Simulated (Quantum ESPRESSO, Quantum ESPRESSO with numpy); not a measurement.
# Si (6H polytype, cell built by hand): band edges, effective masses and transport, part 7 of 7

How do electrons and holes move in Si (6H polytype, cell built by hand)? Find the band edges, their curvature and the transport coefficients against doping.

Quantum ESPRESSO 7.5; DFT PBEsol, scalar-relativistic, plane waves, GBRV ultrasoft pseudopotentials.

So far. Step 4 (Ground state): At this level the gap is 0.46 eV on the k-mesh of the self-consistent run, which can miss the band edges. Step 6 (Bands along a path): On this path the gap is indirect, 0.47 eV, with the valence top at Γ and the conduction bottom between Γ and M. The least direct gap is 1.28 eV. The relaxed cell has a = 3.835, c = 18.857 Å (conventional setting).

This is not the structure that Si takes at ambient pressure and room temperature (diamond type); it is a model or a phase of other conditions.

## 9. Curvature at the band edges

The curvature is taken from levels at small steps around each extremum, in 13 directions and at two step lengths.

The input, bands.in:

```
 &control
  verbosity = 'high'
    calculation='bands',
    prefix='x',
    outdir='./tmp',
    pseudo_dir='./pseudo',
 /
 &system
  nbnd = 42
    ibrav=0,
    nat=12,
    ntyp=1,
    ecutwfc=40.0,
    ecutrho=240.0,
    occupations='fixed',
 /
 &electrons
  diago_full_acc = .true.
  diago_thr_init = 1.0d-9
    conv_thr=1.0d-12,
    mixing_beta=0.7,
    electron_maxstep=100,
 /
ATOMIC_SPECIES
 Si     28.0850  Si.upf
CELL_PARAMETERS angstrom
     3.834985498    0.000000000    0.000000000
    -1.917492749    3.321194864    0.000000000
     0.000000000    0.000000000   18.856666683
ATOMIC_POSITIONS crystal
 Si     0.000000000   0.000000000   0.687181214
 Si     0.333333333   0.666666667   0.854600798
 Si     0.666666667   0.333333333   0.020801459
 Si     0.000000000   0.000000000   0.187181214
 Si     0.666666667   0.333333333   0.354600798
 Si     0.333333333   0.666666667   0.520801459
 Si     0.000000000   0.000000000   0.812818786
 Si     0.333333333   0.666666667   0.979198541
 Si     0.666666667   0.333333333   0.145399202
 Si     0.000000000   0.000000000   0.312818786
 Si     0.666666667   0.333333333   0.479198541
 Si     0.333333333   0.666666667   0.645399202
K_POINTS crystal
 159
   0.000000000  0.436976649  0.000000000 1
   0.024414276  0.424769511  0.000000000 1
   0.000000000  0.458120032  0.000000000 1
   0.000000000  0.436976649  0.120045269 1
   0.017263500  0.443295528  0.000000000 1
   0.017263500  0.413394269  0.000000000 1
   0.017263500  0.428344899  0.084884823 1
   0.017263500  0.428344899 -0.084884823 1
      [... 151 more points cut here ...]
```

On the command line:

```
OMP_NUM_THREADS=1 mpirun -n 4 pw.x -nk 4 -in bands.in > bands.out
```

Log:

```text
[banner, memory and clock lines left out]
Program PWSCF v.7.5

     Atomic positions and unit cell read from directory:
     ./tmp/x.save/

     Message from routine setup:
     using ibrav=0 with symmetry is DISCOURAGED, use correct ibrav instead

     G-vector sticks info

     bravais-lattice index     =            0
     lattice parameter (alat)  =       7.2471  a.u.
     unit-cell volume          =    1620.7634 (a.u.)^3
     number of atoms/cell      =           12
     number of atomic types    =            1
     number of electrons       =        48.00
     number of Kohn-Sham states=           42
     kinetic-energy cutoff     =      40.0000  Ry
     charge density cutoff     =     240.0000  Ry
     Exchange-correlation= SLA  PW   PSX  PSC
                           (   1   4  10   8   0   0   0)

     celldm(1)=   7.247072  celldm(2)=   0.000000  celldm(3)=   0.000000
     celldm(4)=   0.000000  celldm(5)=   0.000000  celldm(6)=   0.000000

     crystal axes: (cart. coord. in units of alat)
               a(1) = (   1.000000   0.000000   0.000000 )
               a(2) = (  -0.500000   0.866025   0.000000 )
               a(3) = (   0.000000   0.000000   4.917011 )

     reciprocal axes: (cart. coord. in units 2 pi/alat)
               b(1) = (  1.000000  0.577350 -0.000000 )
               b(2) = (  0.000000  1.154701  0.000000 )
               b(3) = (  0.000000 -0.000000  0.203376 )

     PseudoPot. # 1 for Si read from file:
     ./pseudo/Si.upf
     Pseudo is Ultrasoft + core correction, Zval =  4.0
     Using radial grid of  899 points,  6 beta functions with:
                l(1) =   0
                l(2) =   0
                l(3) =   1
                l(4) =   1
                l(5) =   2
                l(6) =   2
     Q(r) pseudized with  8 coefficients,  rinner =    0.900   0.900   0.900
                                                       0.900   0.900

     atomic species   valence    mass     pseudopotential
     Si                4.00    28.08500     Si( 1.00)

     24 Sym. Ops., with inversion, found (12 have fractional translation)

   Cartesian axes

     site n.     atom                  positions (alat units)
         1        Si     tau(   1) = (   0.0000000   0.0000000   3.3788777  )
         2        Si     tau(   2) = (  -0.0000000   0.5773503   4.2020817  )
         3        Si     tau(   3) = (   0.5000000   0.2886751   0.1022810  )
         4        Si     tau(   4) = (   0.0000000   0.0000000   0.9203721  )
         5        Si     tau(   5) = (   0.5000000   0.2886751   1.7435761  )
         6        Si     tau(   6) = (  -0.0000000   0.5773503   2.5607866  )
         7        Si     tau(   7) = (   0.0000000   0.0000000   3.9966391  )
         8        Si     tau(   8) = (  -0.0000000   0.5773503   4.8147302  )
         9        Si     tau(   9) = (   0.5000000   0.2886751   0.7149295  )
        10        Si     tau(  10) = (   0.0000000   0.0000000   1.5381335  )
        11        Si     tau(  11) = (   0.5000000   0.2886751   2.3562246  )
        12        Si     tau(  12) = (  -0.0000000   0.5773503   3.1734351  )

   Crystallographic axes

     site n.     atom                  positions (cryst. coord.)
         1        Si     tau(   1) = (  0.0000000  0.0000000  0.6871812  )
         2        Si     tau(   2) = (  0.3333333  0.6666667  0.8546008  )
         3        Si     tau(   3) = (  0.6666667  0.3333333  0.0208015  )
         4        Si     tau(   4) = (  0.0000000  0.0000000  0.1871812  )
         5        Si     tau(   5) = (  0.6666667  0.3333333  0.3546008  )
         6        Si     tau(   6) = (  0.3333333  0.6666667  0.5208015  )
         7        Si     tau(   7) = (  0.0000000  0.0000000  0.8128188  )
         8        Si     tau(   8) = (  0.3333333  0.6666667  0.9791985  )
         9        Si     tau(   9) = (  0.6666667  0.3333333  0.1453992  )
        10        Si     tau(  10) = (  0.0000000  0.0000000  0.3128188  )
        11        Si     tau(  11) = (  0.6666667  0.3333333  0.4791985  )
        12        Si     tau(  12) = (  0.3333333  0.6666667  0.6453992  )

     number of k points=   159
                       cart. coord. in units 2pi/alat
        k(    1) = (   0.0000000   0.5045772   0.0000000), wk =   0.0125786
        k(    2) = (   0.0244143   0.5045772   0.0000000), wk =   0.0125786
        k(    3) = (   0.0000000   0.5289914   0.0000000), wk =   0.0125786
        k(    4) = (   0.0000000   0.5045772   0.0244143), wk =   0.0125786
        k(    5) = (   0.0172635   0.5218407   0.0000000), wk =   0.0125786
        k(    6) = (   0.0172635   0.4873137   0.0000000), wk =   0.0125786
        [...]

                       cryst. coord.
        k(    1) = (   0.0000000   0.4369766   0.0000000), wk =   0.0125786
        k(    2) = (   0.0244143   0.4247695   0.0000000), wk =   0.0125786
        k(    3) = (   0.0000000   0.4581200   0.0000000), wk =   0.0125786
        k(    4) = (   0.0000000   0.4369766   0.1200453), wk =   0.0125786
        k(    5) = (   0.0172635   0.4432955   0.0000000), wk =   0.0125786
        k(    6) = (   0.0172635   0.4133943   0.0000000), wk =   0.0125786
        [...]

     Dense  grid:   101581 G-vectors     FFT dimensions: (  36,  36, 180)

     Smooth grid:    55505 G-vectors     FFT dimensions: (  30,  30, 144)

     Dynamical RAM for                 wfc:       4.44 MB

     Dynamical RAM for     wfc (w. buffer):       4.44 MB

     Dynamical RAM for           str. fact:       1.55 MB

     Dynamical RAM for           local pot:       0.00 MB

     Dynamical RAM for          nlocal pot:      22.82 MB

     Dynamical RAM for                qrad:       1.24 MB

     Dynamical RAM for          rho,v,vnew:       9.99 MB

     Dynamical RAM for           G-vectors:       6.24 MB

     Dynamical RAM for          h,s,v(r/c):       0.32 MB

     Dynamical RAM for          <psi|beta>:       0.14 MB

     Dynamical RAM for                 psi:       8.87 MB

     Dynamical RAM for                hpsi:       8.87 MB

     Dynamical RAM for                spsi:       8.87 MB

     Dynamical RAM for      wfcinit/wfcrot:       8.92 MB

     Dynamical RAM for           addusdens:      77.89 MB

     The potential is recalculated from file :
     ./tmp/x.save/charge-density

     Starting wfcs are   48 randomized atomic wfcs

     Band Structure Calculation
     Davidson diagonalization with overlap

     Computing kpt #:     1  of    40 on this pool
     c_bands:  1 eigenvalues not converged

     Computing kpt #:     2  of    40 on this pool

     Computing kpt #:     3  of    40 on this pool

     Computing kpt #:     4  of    40 on this pool

     Computing kpt #:     5  of    40 on this pool

     Computing kpt #:     6  of    40 on this pool

     Computing kpt #:     7  of    40 on this pool

     Computing kpt #:     8  of    40 on this pool

     Computing kpt #:     9  of    40 on this pool

     Computing kpt #:    10  of    40 on this pool

     Computing kpt #:    11  of    40 on this pool

     Computing kpt #:    12  of    40 on this pool

     Computing kpt #:    13  of    40 on this pool

     Computing kpt #:    14  of    40 on this pool

     Computing kpt #:    15  of    40 on this pool

     Computing kpt #:    16  of    40 on this pool

[...]
Computing kpt #:    33  of    40 on this pool

     Computing kpt #:    34  of    40 on this pool

     Computing kpt #:    35  of    40 on this pool

     Computing kpt #:    36  of    40 on this pool

     Computing kpt #:    37  of    40 on this pool

     Computing kpt #:    38  of    40 on this pool

     Computing kpt #:    39  of    40 on this pool

     Computing kpt #:    40  of    40 on this pool

     ethr =  1.00E-09,  avg # of iterations = 41.5

     End of band structure calculation

          k = 0.0000 0.5046 0.0000 (  6922 PWs)   bands (ev):

    -3.8318  -3.5568  -3.5155  -2.7719  -2.6904  -1.6764  -1.6433  -0.9768
    -0.6017  -0.3418  -0.1896   0.4970   1.9122   2.6541   3.1309   3.3252
     3.3337   3.6171   3.6297   4.0577   4.4018   4.4029   4.5511   4.9825
     6.6935   7.1094   7.1213   7.4055   7.6524   7.9779   8.1720   8.3012
     8.9172   9.4545   9.4641  10.5105  10.7277  10.7453  10.7913  11.5794
    12.0995  13.4935

          k = 0.0244 0.5046 0.0000 (  6915 PWs)   bands (ev):

    -3.8268  -3.5519  -3.5107  -2.7676  -2.6863  -1.6709  -1.6445  -0.9755
    -0.6017  -0.3407  -0.1886   0.4966   1.9145   2.6543   3.1305   3.2813
     3.3240   3.5830   3.6012   4.0272   4.3685   4.4031   4.5568   4.9368
     6.7444   7.1611   7.1701   7.4145   7.6844   8.0215   8.2102   8.3256
     8.9138   9.4605   9.4718  10.3568  10.5934  10.8807  10.9111  11.5965
    12.1015  13.3526

          k = 0.0000 0.5290 0.0000 (  6944 PWs)   bands (ev):

    -3.6958  -3.4581  -3.3927  -2.7472  -2.6393  -1.7437  -1.6209  -1.0285
    -0.5652  -0.5449  -0.3534   0.2736   2.0249   2.5782   3.2252   3.3027
     3.3211   3.5948   3.6077   3.9729   4.3802   4.3817   4.4897   4.9617
     6.6946   7.0812   7.1216   7.3874   7.6952   7.9171   8.0801   8.2336
     8.8556   9.3960   9.4524  10.5297  10.7212  10.7391  10.9293  11.5022
    11.9367  13.5148

          k = 0.0000 0.5046 0.0244 (  6920 PWs)   bands (ev):

    -3.8275  -3.6046  -3.4602  -2.8543  -2.6041  -1.7930  -1.5284  -0.9848
    -0.6046  -0.3934  -0.1277   0.4788   1.9344   2.6310   3.0964   3.3296
     3.3720   3.5571   3.6972   4.0663   4.2963   4.5073   4.5487   4.9713
     6.6976   7.0338   7.1882   7.3642   7.7457   7.8809   8.1339   8.3705
     9.0005   9.4567   9.4853  10.2562  10.4761  11.0171  11.0376  11.4002
    12.3046  13.1284

     [... levels at further points cut ...]
          k = 0.0106-0.0106-0.0106 (  6955 PWs)   bands (ev):

    -5.8433  -5.5197  -5.4441  -4.5305  -4.4002  -3.5112  -0.8610   0.6378
     0.9090   3.5620   3.8895   4.8921   4.9083   5.0748   5.0906   5.1682
     5.1831   5.6650   5.6783   5.7997   5.8118   6.1041   6.2100   6.2242
     7.5305   7.6976   7.9395   8.4045   8.5519   8.5578   8.6801   8.7290
     8.9614   8.9722   9.3259   9.3364   9.4140   9.4244   9.5850   9.7678
     9.7790  10.0278

     XML data file, pseudopotentials, collected wavefunctions
```

Elapsed: 4.3 min, on 4 MPI ranks of Arm Neoverse V1, shared host; peak memory 0.15 GiB; 17 min of CPU time.

This step gave:

- gap: 0.4648 eV
- least direct gap at the extrema: 1.282 eV

Principal masses from central differences at 0.008 and 0.03 1/Å; none where several bands meet, where no mass tensor could be fitted or where the gap at the point is too small for a parabola; 0.04 and 0.08 1/Å away from Γ, extrapolated to zero step, since the plane-wave count jumps with k. Band extrema:

```tsv
band	point	k1	k2	k3	valleys in the zone	degeneracy	E - E_VBM (eV)	direct gap there (eV)	m1 (m_e)	m2 (m_e)	m3 (m_e)	DOS mass of one valley (m_e)	conductivity mass (m_e)	non-parabolicity (1/eV)
conduction	Γ-M 0.87	0	0.437	0	6	1	0.4648	1.711	0.118	1.58	3.81	0.891	0.319	-
conduction	Γ	0	0	0	1	1	1.282	1.282	0.122	0.122	1.67	0.292	0.176	-
valence	Γ	0	0	0	1	2	0	1.282	-	-	-	-	-	-
```

Cartesian directions of the cell. Directional masses, by row:

```tsv
band	point	branch from the edge	offset from the edge (eV)	m along 100 (m_e)	m along 010 (m_e)	m along 001 (m_e)	m along 110 (m_e)	m along 101 (m_e)	m along 011 (m_e)	m along 111 (m_e)
conduction	Γ-M 0.87	1	0	0.118	3.82	1.58	0.228	0.219	2.22	0.32
conduction	Γ	1	0	0.122	0.122	1.68	0.122	0.227	0.227	0.176
valence	Γ	1	0	0.818	0.854	0.634	0.836	0.72	0.727	0.758
valence	Γ	2	0	0.13	0.129	0.634	0.129	0.215	0.215	0.176
valence	Γ	3	0.1087	0.699	0.699	0.0932	0.699	0.164	0.164	0.22
```

The band alignment (eV, zero at the valence-band maximum):

```tsv
	energy (eV)
conduction Γ-M 0.87	0.47
conduction Γ	1.28
valence Γ	0.00
valence Γ	0.00
valence Γ	-0.11
```

The refined gap is 0.465 eV, within a few meV of the value on the ground-state mesh.

## 10. Boltzmann transport at constant relaxation time

The bands are interpolated by star functions and summed on a fine mesh. With rigid bands and one relaxation time τ, the Seebeck coefficient is free of τ and the conductivities scale with it.

This step: DFT PBEsol, scalar-relativistic, plane waves, GBRV ultrasoft pseudopotentials (Quantum ESPRESSO with numpy post-processing).

This step gave:

| Quantity | Value |
| --- | --- |
| hole density-of-states mass at 300 K | 0.973 m_e, all valleys |
| electron density-of-states mass at 300 K | 2.12 m_e, all valleys; rough where light |
| gap used | 0.4648 eV |

Rigid bands, constant relaxation time; rows that the mesh does not resolve are left out; y agrees with x. Transport, by row, the first 40 of 48 rows:

```tsv
T (K)	doping (cm^-3, + holes)	mu - E_VBM (eV)	S x (uV/K)	S z (uV/K)	sigma/tau x (1/(Ω m s))	sigma/tau z (1/(Ω m s))	kappa_e/tau x (W/(m K s))	kappa_e/tau z (W/(m K s))	S² sigma/tau x (W/(m K² s))	S² sigma/tau z (W/(m K² s))	R_H, B along z (cm³/C)	Lorenz number (1e-8 V²/K²)	conductivity mass (m_e)	minority/majority carriers	mean S with tau ~ 1/DOS (uV/K)
300	-1.00e21	0.7183	-30.8	-31.8	1.08e20	4.17e19	7.62e14	2.80e14	1.02e11	4.21e10	-0.00192	2.33	0.328	2.10e-14	-19.5
300	-3.00e20	0.5592	-79.8	-77.5	3.66e19	1.32e19	2.34e14	8.68e13	2.33e11	7.95e10	-0.0044	2.14	0.294	3.20e-11	-57.7
300	-1.00e20	0.4901	-152.2	-157.1	1.27e19	4.57e18	6.93e13	2.35e13	2.93e11	1.13e11	-0.0106	1.81	0.283	1.40e-9	-135.3
300	-3.00e19	0.4456	-251.6	-262.7	3.85e18	1.32e18	1.89e13	6.17e12	2.44e11	9.14e10	-0.032	1.62	0.281	2.60e-8	-239.3
300	-1.00e19	0.4136	-345.7	-358.5	1.29e18	4.35e17	6.09e12	1.97e12	1.54e11	5.59e10	-0.0933	1.57	0.281	2.70e-7	-334.4
300	-3.00e18	0.3813	-449.3	-462.7	3.86e17	1.30e17	1.81e12	5.83e11	7.80e10	2.78e10	-0.308	1.55	0.281	3.20e-6	-438.3
300	-1.00e18	0.3525	-543.9	-557.4	1.29e17	4.32e16	6.01e11	1.95e11	3.81e10	1.34e10	-0.922	1.55	0.281	2.90e-5	-533
300	-1.00e17	0.2929	-739.5	-749.1	1.30e16	4.34e15	7.89e10	3.59e10	7.08e9	2.43e9	-9.11	2.14	0.28	0.0029	-721.9
300	1.00e17	0.1416	649.6	653.3	6.02e15	5.24e15	7.07e10	3.80e10	2.54e9	2.23e9	89.6	3.46	0.491	0.0029	628.2
300	1.00e18	0.0817	463	459.6	5.98e16	5.22e16	3.07e11	2.44e11	1.28e10	1.10e10	9.08	1.66	0.492	2.80e-5	432.9
300	3.00e18	0.0522	368.4	364.8	1.80e17	1.57e17	9.22e11	7.38e11	2.45e10	2.09e10	3.01	1.66	0.489	3.00e-6	337.8
300	1.00e19	0.0172	264.6	260.8	6.11e17	5.32e17	3.20e12	2.55e12	4.28e10	3.62e10	0.885	1.7	0.482	2.30e-7	232.8
300	3.00e19	-0.0226	172.3	167.1	1.88e18	1.63e18	1.06e13	8.28e12	5.59e10	4.56e10	0.279	1.82	0.47	1.70e-8	136.4
300	1.00e20	-0.0905	92	78.4	6.10e18	5.05e18	4.08e13	3.02e13	5.17e10	3.10e10	0.0698	2.16	0.49	3.60e-10	40.4
300	3.00e20	-0.1865	57.2	46.5	1.56e19	1.05e19	1.11e14	7.44e13	5.09e10	2.27e10	0.018	2.37	0.609	2.90e-12	14.9
300	1.00e21	-0.3567	33.8	21.5	4.40e19	2.03e19	3.14e14	1.55e14	5.04e10	9.40e9	0.00707	2.41	0.781	1.20e-15	16.6
600	-1.00e21	0.7114	-63.2	-57.7	1.06e20	3.92e19	1.39e15	4.68e14	4.22e11	1.31e11	-0.00197	2.16	0.338	6.10e-8	-36.7
600	-3.00e20	0.543	-136.5	-137.7	3.52e19	1.29e19	3.93e14	1.42e14	6.56e11	2.44e11	-0.00494	1.85	0.304	5.30e-6	-111.2
600	-1.00e20	0.4548	-222.2	-224.5	1.21e19	4.39e18	1.24e14	4.43e13	5.98e11	2.21e11	-0.013	1.7	0.295	8.80e-5	-196.8
600	-3.00e19	0.3819	-322.7	-325.5	3.68e18	1.32e18	3.77e13	1.40e13	3.83e11	1.40e11	-0.0411	1.72	0.293	0.0012	-297.2
600	-1.00e19	0.3225	-410.4	-407	1.25e18	4.50e17	1.73e13	8.35e12	2.10e11	7.45e10	-0.118	2.43	0.29	0.011	-375.4
600	-3.00e18	0.2644	-457.2	-401.5	4.32e17	1.64e17	1.96e13	1.30e13	9.02e10	2.64e10	-0.281	8.48	-	0.1	-347.3
600	-1.00e18	0.2288	-382.9	-227.9	2.48e17	1.07e17	2.94e13	1.86e13	3.64e10	5.55e9	-0.211	21.4	-	0.41	-148.7
600	-1.00e17	0.208	-256.6	-46.8	1.99e17	9.83e16	3.55e13	2.00e13	1.31e10	2.15e8	0.154	30.5	-	0.91	26.8
600	1.00e17	0.2031	-218	-2.2	1.93e17	9.86e16	3.66e13	1.99e13	9.17e9	494000	0.283	32	-	0.91	66.4
600	1.00e18	0.1822	-27.6	172.3	1.83e17	1.10e17	3.82e13	1.80e13	1.40e8	3.26e9	0.929	33	-	0.41	209
600	3.00e18	0.1463	240.3	327.3	2.38e17	1.72e17	3.04e13	1.23e13	1.37e10	1.85e10	1.42	18.8	-	0.1	313.3
600	1.00e19	0.0866	325.5	321.1	6.03e17	4.77e17	1.75e13	8.17e12	6.39e10	4.92e10	0.704	4.27	0.507	0.011	281.2
600	3.00e19	0.0232	258.1	239.7	1.74e18	1.38e18	2.41e13	1.45e13	1.16e11	7.91e10	0.242	2.14	0.521	0.0011	195.3
600	1.00e20	-0.0618	170.9	147.7	5.58e18	4.18e18	7.19e13	4.52e13	1.63e11	9.11e10	0.0668	2.05	0.551	6.20e-5	99.7
600	3.00e20	-0.1686	111.2	86.3	1.51e19	9.76e18	2.05e14	1.21e14	1.86e11	7.27e10	0.0199	2.22	0.636	2.60e-6	43.5
600	1.00e21	-0.3494	65.5	53.2	4.35e19	2.09e19	6.00e14	3.33e14	1.87e11	5.91e10	0.00695	2.37	0.783	2.40e-8	31.5
900	-1.00e21	0.6969	-94.2	-87.5	1.02e20	3.66e19	1.90e15	6.79e14	9.03e11	2.81e11	-0.00206	2.07	0.352	1.40e-5	-54.8
900	-3.00e20	0.5143	-176.4	-174.8	3.37e19	1.23e19	5.45e14	1.93e14	1.05e12	3.75e11	-0.0055	1.79	0.318	4.80e-4	-143.6
900	-1.00e20	0.4031	-262.7	-260.2	1.16e19	4.24e18	1.99e14	7.79e13	8.03e11	2.87e11	-0.0149	1.93	0.309	0.006	-228
900	-3.00e19	0.3055	-335	-311.7	3.85e18	1.44e18	1.39e14	7.50e13	4.32e11	1.40e11	-0.0401	4.3	-	0.066	-273.7
900	-1.00e19	0.2427	-311.7	-228.4	1.97e18	8.05e17	1.94e14	1.11e14	1.92e11	4.20e10	-0.0504	11.7	-	0.32	-182.3
900	-3.00e18	0.2119	-240.9	-118	1.54e18	6.91e17	2.35e14	1.25e14	8.93e10	9.62e9	-0.0239	17.5	-	0.7	-76.3
900	-1.00e18	0.2025	-208.9	-77.3	1.46e18	6.78e17	2.46e14	1.27e14	6.35e10	4.05e9	-0.00789	19.2	-	0.89	-39.7
900	-1.00e17	0.1982	-193	-58.4	1.42e18	6.74e17	2.50e14	1.28e14	5.30e10	2.30e9	5.88e-4	19.8	-	0.99	-23
```

Mean of the diagonal. The Seebeck coefficient by p-type doping:

```tsv
p-type doping (cm^-3)	300 K (μV/K)	600 K (μV/K)	900 K (μV/K)
1.0e17	651	-146	-144
1.0e18	462	39	-126
3.0e18	367	269	-85.8
1.0e19	263	324	49.5
3.0e19	171	252	215
1.0e20	87.5	163	210
3.0e20	53.6	103	147
1.0e21	29.7	61.4	91.9
```

Density of states against energy, zero at the valence-band maximum; read off at these points:

```tsv
energy (eV)	density of states (states/eV/cell)
-1.50	7.19
-1.46	7.26
-1.42	6.74
-1.40	6.12
-1.30	5.76
-1.20	4.65
-1.10	4.00
-1.00	3.62
-0.90	2.88
-0.80	2.41
-0.70	2.11
-0.60	1.84
-0.50	1.44
-0.40	1.30
-0.30	1.16
-0.20	0.7
-0.10	0.338
0.00	0.113
0.10	0
0.20	0
0.30	0
0.40	0
0.50	0.611
0.60	1.10
0.70	1.20
0.80	1.33
0.90	2.03
1.00	2.50
1.10	3.04
1.20	4.10
1.30	4.78
1.40	5.68
1.50	7.26
1.60	6.84
1.70	6.13
1.80	6.22
1.84	6.69
1.90	6.29
```

The hot, lightly doped rows show conduction by both carriers. Its onset is set by the gap, which a semilocal level does not get right.

Settings: bands on 18×18×4 points, 760 star functions (5 a point), sums on 125×125×20; no shift of the gap.

The thermal density-of-states mass of electrons, 2.1 mₑ, differs from 2.9 mₑ from the curvature and the valley count: the parabola holds only over less than kT, as along a flat, narrow band, or the sum near the edge is coarse.

## 11. Summary of results

| Item | Value |
| --- | --- |
| gap | 0.465 eV, indirect |
| valence-band maximum | Γ |
| conduction-band minimum | Γ–M at 0.87 |
| electron masses (mₑ) | 0.118, 1.58, 3.81 |
| electron valleys | 6 |
| hole masses along [100], from the top branch down (mₑ) | 0.818, 0.13, 0.699 |
| hole masses along [001], from the top branch down (mₑ) | 0.634, 0.634, 0.0932 |
| Seebeck coefficient at 300 K, n-type 1e19 cm⁻³ (x, y, z) | -346, -346, -358 µV/K |
| Seebeck coefficient at 300 K, p-type 1e19 cm⁻³ (x, y, z) | 265, 265, 261 µV/K |

What this shows: Si (6H polytype, cell built by hand) has an indirect gap of 0.46 eV at this level, from Γ to Γ–M at 0.87, with conductivity masses of 0.32 mₑ (from the curvature) for electrons and 0.49 mₑ (thermal average) for holes. The conduction valley is strongly anisotropic: its heaviest mass is 32 times its lightest. The valence top is 2-fold degenerate, so holes have several branches whose masses depend on direction. At 1e20 cm⁻³ and 300 K the power factor over τ is larger for electrons, by a factor of 5.2; equal relaxation times are assumed, which favours heavy bands. At low doping and high temperature, carriers excited across this gap cut the Seebeck coefficient and raise the Lorenz number. Between 1e17 and 1e18 cm⁻³ the Seebeck coefficient of electrons falls by 194 µV/K, the (k/e) ln 10 = 198 µV/K a decade of a non-degenerate gas. At 300 K and 1e18 cm⁻³ the electrons give a Lorenz number of 1.55e-8 V²/K², against 1.86e-8 for one parabolic band: bands that are flat along one direction or narrow against kT pull it down (1.49e-8 in two dimensions). Semilocal functionals usually give gaps that are too small, and light masses that are too light along with them. The cell was built by hand with ideal stacking and relaxed free-standing, without a substrate.

[Launcher and loader lines and one remark on files are left out of these logs.]

[Logs are printed without paths, hosts, clocks, repeated set-up lines and the standing remarks that a program may print on its own settings, such as how far it seeks lower states.]

[Hosts, paths, dates, database ids (printed as entryN), source tags and the programs' standing remarks are cut or masked in the printed files.]
